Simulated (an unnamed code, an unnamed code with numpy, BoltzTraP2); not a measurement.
## KLiI2 (invented, CuAu-ordered zincblende type): Seebeck coefficient, 300 K against p-type doping, fitted and tested on a withheld row

System: KLiI2 (invented, CuAu-ordered zincblende type), 1 Li, 1 K and 2 I in the cell, space group P-4m2. Cell as run: a = 4.841, b = 4.841, c = 7.453 Å, angles 90.0, 90.0, 90.0°, 4 atoms. From the study “Carriers in KLiI2 (invented, CuAu-ordered zincblende type)”.

Method: DFT PBEsol, scalar-relativistic, plane waves, PAW (unnamed code). Settings shared by all rows: cutoff 420 eV. Semilocal functionals usually give gaps that are too small, and light masses that are too light along with them. Spin–orbit coupling is left out, which can shift and split bands of the heavier elements. The structure was built on a prototype and is not known to exist; its stability against other structures was not tested.

Boltzmann transport in rigid bands with a constant relaxation time, without phonon drag. Mean of the diagonal.

Results; the value marked ? is withheld:

```csv
p-type doping (cm⁻³),"Seebeck coefficient, 300 K (μV/K)"
1.000e17,958.1
1.000e18,759.7
3.000e18,665.1
1.000e19,561.5
3.000e19,467.1
1.000e20,364.4
3.000e20,?
1.000e21,178.9
```

Q: Fit the rows given and predict the Seebeck coefficient, 300 K at p-type doping = 3.000e20 cm⁻³.

**Law.** For a non-degenerate semiconductor the Seebeck coefficient moves by (k/e) ln 10 = 198 μV/K for each decade of carriers, a straight line in log10 n. Only rows with |S| over 200 μV/K (a picked bound, near the onset of degeneracy) and past any maximum of |S| are used. In symbols, S = c0 + c1 log10 n, with Seebeck coefficient, 300 K in μV/K.

**Fit.** Least squares on 6 rows: the means are 18.659 for log10 n and 629.317 for the value; the sums about the means are Sxx = 5.80337 and Sxy = -1148.96. So c1 = Sxy/Sxx = -197.981 and c0 = 629.317 − c1 × 18.659 = 4323.45.

```csv
p-type doping (cm⁻³),log10 n,computed,fit,computed − fit
1.000e17,17,958.1,957.77,0.33
1.000e18,18,759.7,759.79,-0.09
3.000e18,18.477,665.1,665.36,-0.26
1.000e19,19,561.5,561.81,-0.31
3.000e19,19.477,467.1,467.37,-0.27
1.000e20,20,364.4,363.83,0.57
```

The slope is -198 μV/K a decade, 100 % of the non-degenerate 198.

**Prediction.** At p-type doping = 3.000e20 cm⁻³, log10 n = 20.477, so the law predicts 269.39 μV/K. The computed value is 272.6 μV/K, 3.21 above the prediction (1.2 % of it). The row lies beyond the fitted rows, so this is an extrapolation. The miss is 9.5 times the rms residual of the fit, 0.34.

Wall times in the study that this comes from, which may hold more runs than are used here (unnamed code, PBEsol, KLiI2, 4 atoms, cutoff 420 eV), all on 2 threads of Arm Neoverse V2, shared host:

| run | k-mesh | dense mesh | runs | wall time |
| --- | --- | --- | --- | --- |
| SCF | 4×4×4 | – | 1 | 3.7 s |
| cell relaxation | 4×4×4 | – | 1 | 22 s |
| cell relaxation | 6×6×4 | – | 2 | 24 to 52 s each |
| SCF, dense-mesh levels and bands, from a saved state | 6×6×4 | 12×12×8 | 1 | 48 s |
| SCF and states at listed k-points, from a saved state | 6×6×4 | – | 1 | 32 s |

[Launcher and loader lines and one remark on files are left out of these logs.]

[Logs are printed without paths, hosts, clocks, repeated set-up lines and the standing remarks that a program may print on its own settings, such as how far it seeks lower states.]

[Hosts, paths, dates, database ids (printed as entryN), source tags and the programs' standing remarks are cut or masked in the printed files.]
